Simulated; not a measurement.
# A ladder of settings on twisted 2H-MoS2/Janus WSSe monolayer on bilayer, 38.21° (63 atoms), part 3 of 3

One fixed geometry of twisted 2H-MoS2/Janus WSSe monolayer on bilayer, 38.21° (63 atoms) is solved on a ladder of settings. A setting counts as converged where the r.m.s. difference of forces stays under 1 % of the r.m.s. force.

Kohn-Sham DFT, PBE+D3(BJ), PAW (set soft_2, large core), plane waves.

The cell: 14 Mo, 35 S, 7 W and 7 Se. Beside vacuum, support functions can miss their usual error bounds without a warning. No spin–orbit coupling is included.

So far. Step 9 (Another try, on a changed input): The fault in the input: no occupation method (scf.occupations.method removed). The fix is to set scf.occupations.method back to "fixed". Step 10 (Other settings): Forces differ from the reference by 47 meV/Å r.m.s., 18 % of their size; the gap by +0.15 eV. The model changes along with numerical settings, so these numbers mix the two.

### Step 12. What the reference run shows

With the settings judged, the reference run is read for its physics.

Length of the force by element:

```tsv
element	coordination	atoms	mean length of the force (eV/Å)	spread	least	most
Mo	all	14	0.452	0.148	0.232	0.720
S	all	35	0.375	0.186	0.0803	0.981
Se	all	7	0.489	0.150	0.277	0.734
W	all	7	0.382	0.139	0.147	0.653
```

Löwdin charges by element (they lack the spilled electrons, 0.070 e an atom on average):

```tsv
element	coordination	atoms	mean charge (e)	spread	least	most
Mo	all	14	0.338	0.0045	0.329	0.346
S	all	35	-0.0779	0.0155	-0.110	-0.0545
Se	all	7	-0.0982	0.0047	-0.107	-0.0915
W	all	7	0.446	0.0021	0.442	0.450
```

By region:

```tsv
region	atoms	mean length of the force (eV/Å)
layer 1	21	0.356
layer 2	21	0.364
layer 3	21	0.497
```

States in the cell by windows of 0.5 eV, zero at the Fermi level; the larger projections on atomic orbitals stand beside the total:

```tsv
from (eV)	to (eV)	total	S p	layer 2	layer 1	layer 3	Mo d	W d
-10	-7	0.0	0.0	0.0	0.0	0.0	0.0	0.0
-7	-6.5	3.4	1.6	1.3	0.4	1.7	0.4	0.3
-6.5	-6	13.6	7.1	7.2	2.9	3.4	3.1	0.7
-6	-5.5	34.6	17.9	9.3	13.6	11.3	7.3	3.5
-5.5	-5	13.1	7.5	5.4	4.3	3.3	2.7	0.8
-5	-4.5	25.3	13.8	9.4	9.0	6.7	4.8	1.6
-4.5	-4	27.4	13.1	8.7	8.2	10.1	5.6	3.1
-4	-3.5	32.0	19.5	11.9	13.6	6.0	7.9	1.7
-3.5	-3	22.2	9.7	6.2	4.7	11.0	4.7	3.5
-3	-2.5	27.8	16.2	10.3	10.8	6.2	6.6	2.6
-2.5	-2	27.1	16.6	8.5	10.2	8.0	4.0	2.0
-2	-1.5	26.4	12.3	8.7	7.1	10.1	5.8	2.9
-1.5	-1	21.2	6.9	7.4	8.2	5.1	9.7	1.8
-1	-0.5	14.8	3.9	2.3	3.3	9.0	3.7	4.6
-0.5	0	4.8	0.9	0.3	0.2	4.2	0.3	2.9
0	0.5	0.2	0.0	0.0	0.0	0.2	0.0	0.1
0.5	1	0.4	0.1	0.3	0.1	0.0	0.3	0.0
1	1.5	22.3	6.4	11.9	9.2	0.6	14.3	0.3
1.5	2	31.2	9.9	13.5	15.3	1.4	18.2	0.9
```

With fixed occupations the program's Fermi level is the highest filled level; weight inside the gap is the broadening of levels at its edges.

Between -26 and -10 eV lie 84 more states.

The stored curve holds about 378 of the 546 electrons; the rest, give or take the few that broadening carries across the Fermi level, lie in deeper levels below its range.

The levels nearest the highest filled one (over half full), pooled over k-points and spins:

```tsv
level less the highest filled one (eV)	occupation
-0.345	2
-0.341	2
-0.322	2
-0.319	2
-0.312	2
0	2
1.18	0
1.18	0
1.18	0
1.18	0
1.19	0
1.20	0
```

Planar average of the electrostatic potential energy along the normal, with the Fermi level as zero, after a running mean with a triangular window 4 Å wide at its base:

```tsv
height (Å)	potential energy (eV)
0.0	5.51
0.9	5.47
1.6	5.44
2.5	5.41
3.4	5.36
4.2	5.23
5.1	3.95
6.0	0.42
6.7	-4.16
7.6	-9.20
8.5	-11.68
9.4	-9.57
10.2	-5.73
11.1	-0.65
12.0	0.49
12.7	-2.02
13.6	-7.48
14.5	-11.22
15.2	-11.45
16.1	-8.00
17.0	-2.77
17.8	-0.56
18.7	-2.75
19.6	-8.16
20.3	-10.99
21.2	-11.93
22.1	-9.57
23.0	-4.89
23.8	-0.04
24.7	3.92
25.6	5.48
26.3	5.63
27.2	5.61
28.1	5.58
28.8	5.55
29.7	5.51
```

ELF in the ca plane at fractional y = 0.049, with atoms of S and Mo and W and Se within 0.2 Å of it. It is the smooth field of the valence electrons, not physical close to the nuclei.

Ten even steps from '0' (0.01) to '9' (0.94), each cell a mean:
```
33332344320048988873127888995000122266365221
42222466641015788742224788761001244246763343
42332477763001234321221344310013455323422454
33553367652000011111211111000024555432223455
23663245420001344322222344310013444334433444
12442121100015777753235677751001222223322221
11221122100037988863236888983000112112211111
43223455430038998863126889983002344323422343
53223566652027899852125899872026787534434787
42222477652004677632213677640147888732325888
33553356531000223321211233200158888742225788
36776333210000001112221110000036776543334666
37777321100000001123332111000013444333433333
25775233210000112212222222100000111122321110
53443578763000112212321222100001233222222222
84114888997100012125762121000047777642235777
76226743799300011257675211000389867863247878
76226721799400011267466211000599401663257526
85226865898200234347774333200499300663257416
74224788885004677634443677630289735862147768
42223455531038988863126888972148888742236888
12222111000069975774237757995013566446653565
12332111000069964774137746996100122266474221
```
Columns run along c (16.0 Å, from fractional 0.26 to 0.79 of the cell), rows up along a (8.4 Å). Atoms in or near the plane, at fractional coordinates: S at (0.34, 0.24), Mo at (0.50, 0.24), W at (0.71, 0.00), S at (0.77, 0.19), Se at (0.66, 0.19).

Electrostatic potential energy in the ca plane at fractional y = 0.049, with atoms of S and Mo and W and Se within 0.2 Å of it. With pseudopotentials it is smooth inside the atoms' cores, unlike the true potential.

Ten even steps from '0' (-44 eV) to '9' (10 eV), each cell a mean:
```
99999997423688886324899999997300016899999999
88999999877877778778999999998510037899999999
88999999998876678899999999888764578899999999
88999999999887788999999999888888888899999999
89999999999888889999999999889999999999999999
99999999877888888778999999999988899999999999
99999998655788887556899999999876788999999999
89999998534788887435899999988754478999999999
88999998756777777657899998888753467889999999
88999999888877788888999998767765577778999999
89999999999888888999999998778887788778999999
99999999999998899999999998888888888889999999
99999999999999999999999999999999999999999999
99999999999988889999999999999988899999999999
88999999999876678999999999999988889999999999
34799999998731137899999998778888888888999999
22489999998500005899999985114788885336899999
32389999998400005899999971000688862223899999
22589999998510016899999960000588862223799999
56899999888753357888999973002788874225899999
88999998544787787446899987546765677668999999
99999996211588884113799999888620147899999999
99999996211588884112699999997300016899999999
```
Columns run along c (16.0 Å, from fractional 0.34 to 0.87 of the cell; values clipped at the 3rd and 97th percentile), rows up along a (8.4 Å). Atoms in or near the plane, at fractional coordinates: S at (0.34, 0.24), Mo at (0.50, 0.24), W at (0.71, 0.00), S at (0.77, 0.19), Se at (0.66, 0.19).

Mean Löwdin charges: Mo +0.34, S -0.08, Se -0.10, W +0.45 e (they miss 0.81 % of the electrons, so they add up to more than the cell's charge). Charges this small depend on the projection, at times even in sign. The largest share in the top eV of filled states is W d (39 % of the projected weight), and in the lowest eV of empty states Mo d (58 % of the projected weight). The potential slopes across the vacuum by 0.038 eV/Å: the slab bears a dipole, and with periodic images along the normal there is no flat vacuum level to read.

### Step 13. Distances and neighbours

Bonds and neighbours are counted at the geometry of the runs.

Normalised to the volume that the atoms fill. Pair distribution functions g(r), in bins of 0.2 Å:

```tsv
r (Å)	total	S-S	S-Mo	S-Se	S-W	Mo-Mo	Mo-Se
2.30	1.02	0.00	1.59	0.00	5.10	0.00	0.00
2.50	3.72	0.00	11.30	0.00	1.52	0.00	0.00
2.70	0.00	0.00	0.00	0.00	0.00	0.00	0.00
2.90	0.00	0.00	0.00	0.00	0.00	0.00	0.00
3.10	3.42	6.50	0.00	0.18	0.00	13.80	0.00
3.30	1.25	1.94	0.00	1.69	0.00	4.75	0.00
3.50	0.05	0.00	0.00	0.44	0.00	0.00	0.00
3.70	0.39	1.09	0.00	0.40	0.00	0.00	0.00
3.90	0.88	0.00	2.21	0.71	2.04	0.00	0.00
4.10	0.98	0.00	2.50	0.32	0.33	0.00	0.00
4.30	0.06	0.00	0.00	0.48	0.00	0.00	0.00
4.50	1.42	3.02	0.00	3.93	0.00	0.00	0.00
4.70	0.14	0.00	0.24	0.57	0.00	0.00	0.20
4.90	0.31	0.63	0.04	0.15	0.29	0.00	1.12
5.10	2.44	0.00	6.48	0.48	3.23	0.00	0.69
5.30	0.12	0.00	0.00	0.26	0.32	0.00	0.96
5.50	1.50	2.47	0.00	0.42	0.35	6.15	0.74
5.70	0.38	0.00	1.14	0.22	0.22	0.00	0.83
5.90	0.39	0.89	0.00	0.31	0.31	0.00	0.78
6.10	0.24	0.00	0.52	0.29	0.33	0.00	0.72
6.30	1.63	3.17	0.00	1.33	0.27	4.09	0.57
6.50	0.42	0.34	0.00	1.51	0.22	0.55	0.95
6.70	0.57	0.73	0.16	0.52	0.67	2.15	0.40
6.90	1.51	0.09	3.89	0.53	1.54	0.00	0.75
7.10	0.74	1.31	0.00	2.04	0.25	0.00	0.63
7.30	0.76	1.13	0.70	0.41	0.20	1.75	0.76
7.50	0.69	0.18	1.33	0.45	0.98	0.00	0.48
7.70	0.18	0.08	0.00	0.57	0.24	0.00	0.53
```

Bonds by pair of elements; cutoffs follow the first minimum of g(r), held within bounds set by covalent radii, and pairs that aren't listed don't count as bonded:

```tsv
pair A-B	cutoff (Å)	bonds	mean length (Å)	spread (Å)	shortest (Å)	B about A	A about B
S-Mo	3.03	84	2.42	0.014	2.39	2.4	6
S-W	3.12	21	2.39	0.012	2.37	0.6	3
Se-W	3.3	21	2.51	0.012	2.49	3	3
```

How many atoms have how many bonded neighbours:

```tsv
element	mean	3	6
Mo	6	0	14
S	3	35	0
Se	3	7	0
W	6	0	7
```

By these cutoffs all Mo atoms have 6, all S atoms have 3, all Se atoms have 3 and all W atoms have 6 bonded neighbours.

Local excerpt of 14 atoms (numbers count through the whole input) about S44, which bears the longest force; x, y, z are measured from there.

```tsv
atom	x	y	z	distance (Å)	bonds	Löwdin charge (e)	Fx	Fy	Fz (eV/Å)
S44	0.00	0.00	0.00	0.00	3	-0.09	0.01	-0.30	0.94
W61	1.20	1.36	-1.52	2.37	6	0.44	0.32	0.21	0.21
W46	-1.80	0.32	-1.52	2.37	6	0.44	-0.31	0.04	-0.12
W43	0.59	-1.77	-1.49	2.39	6	0.45	0.27	0.13	-0.58
S47	-2.38	2.06	0.01	3.15	3	-0.11	-0.26	0.03	0.57
S62	0.61	3.11	0.03	3.17	3	-0.11	-0.08	-0.12	0.40
S56	3.03	1.01	0.02	3.19	3	-0.11	-0.18	0.01	0.44
S50	-3.01	-1.08	0.01	3.20	3	-0.11	0.02	0.15	0.53
Se45	0.00	-0.03	-3.21	3.21	3	-0.10	0.03	-0.13	-0.56
S59	2.42	-2.12	0.03	3.21	3	-0.11	-0.08	0.10	0.49
S53	-0.61	-3.17	0.01	3.23	3	-0.10	0.01	-0.13	0.77
W58	-1.20	3.47	-1.51	3.97	6	0.45	-0.02	-0.34	-0.11
W55	3.61	-0.73	-1.51	3.98	6	0.45	0.04	0.02	-0.14
W49	-2.41	-2.82	-1.51	4.01	6	0.45	-0.01	0.29	-0.18
```

The column of bonds counts only the pairs S-Mo within 3.03 Å, S-W within 3.12 Å, Se-W within 3.30 Å; other neighbours, such as metal atoms beside each other in a compound, aren't counted, and periodic images can show an atom twice.

### Step 14. Results

| Item | Value |
| --- | --- |
| free energy per atom | -3044.0072 eV/atom |
| r.m.s. force component | 0.2551 eV/Å |
| gap (highest filled to lowest empty level) | 1.181 eV |
| wall time of the 8 DFT runs | 22 min |

**Reading.** Tightening the reference moves its forces by 0.15 % with a cutoff of 600 eV and 1.4 % with the k-mesh 3×3×1, so it isn't converged in k-sampling. Of the other numerical variants, support functions high (0.18 %) stays within 1 % of the reference; Γ point alone (15 %) lies over 1 %. The change to small-core PAW moves the forces by 3.6 meV/Å r.m.s. (1.4 %). Left aside here: functional r2SCAN+D3(BJ) (small core, 500 eV) (103 meV/Å) and basis.ecutwfc = "18.4 Ry", hamiltonian.hubbard.double_counting = "fll" and hamiltonian.hubbard.sites = [{"species": "W", "l": "d", "u_eff": 5.0}] (47 meV/Å). At 63 atoms the run with support functions high takes roughly 4.6 times the time of plane waves (whose run also made extra analyses, so the like-for-like ratio is larger), in 30 SCF cycles against 16. Differences between support functions and plane waves include what basis error the plane-wave run still has.

Filled and empty levels are parted by 1.18 eV on the run's k-points; the mesh holds the band edges only if they fold onto it, so the gap at this level can be narrower or closed. By these cutoffs all Mo atoms have 6, all S atoms have 3, all Se atoms have 3 and all W atoms have 6 bonded neighbours.

What to keep in mind: The geometry was built by rule, was displaced at random and isn't relaxed at this level: its force components are 0.26 eV/Å r.m.s. The slab bears a dipole and has periodic images along its normal, so a spurious field crosses the vacuum.

Wall times in the study that this comes from, which may hold more runs than are used here (Mo2WSeS5, 63 atoms), all on 8 threads of Arm Neoverse V1, shared host:

| run | level | k-mesh | cutoff | runs | wall time |
| --- | --- | --- | --- | --- | --- |
| SCF and DOS | PBE+D3(BJ) | 2×2×1 | 420 eV | 2 | 100 s to 1.8 min each |
| SCF and DOS | PBE+D3(BJ) | 2×2×1 | 600 eV | 1 | 2.9 min |
| SCF and DOS (altered settings) | PBE+D3(BJ) | 1×1×1 | 420 eV | 1 | 21 s |
| SCF and DOS | r2SCAN+D3(BJ) | 2×2×1 | 500 eV | 1 | 3.1 min |
| SCF and DOS | PBE+D3(BJ) | 3×3×1 | 420 eV | 1 | 3.5 min |
| SCF | PBE+D3(BJ), high-accuracy support functions | 2×2×1 | 420 eV | 1 | 8.2 min |
| SCF (ended with an error) | PBE+D3(BJ) | – | – | 1 | 0.03 s |
| SCF and DOS (altered settings) | PBE+D3(BJ)+U | 2×2×1 | 250.3 eV | 1 | 55 s |

[Logs are printed without paths, hosts, clocks, repeated set-up lines and the standing remarks that a program may print on its own settings, such as how far it seeks lower states.]

[Hosts, paths, dates, database ids (printed as entryN), source tags and the programs' standing remarks are cut or masked in the printed files.]
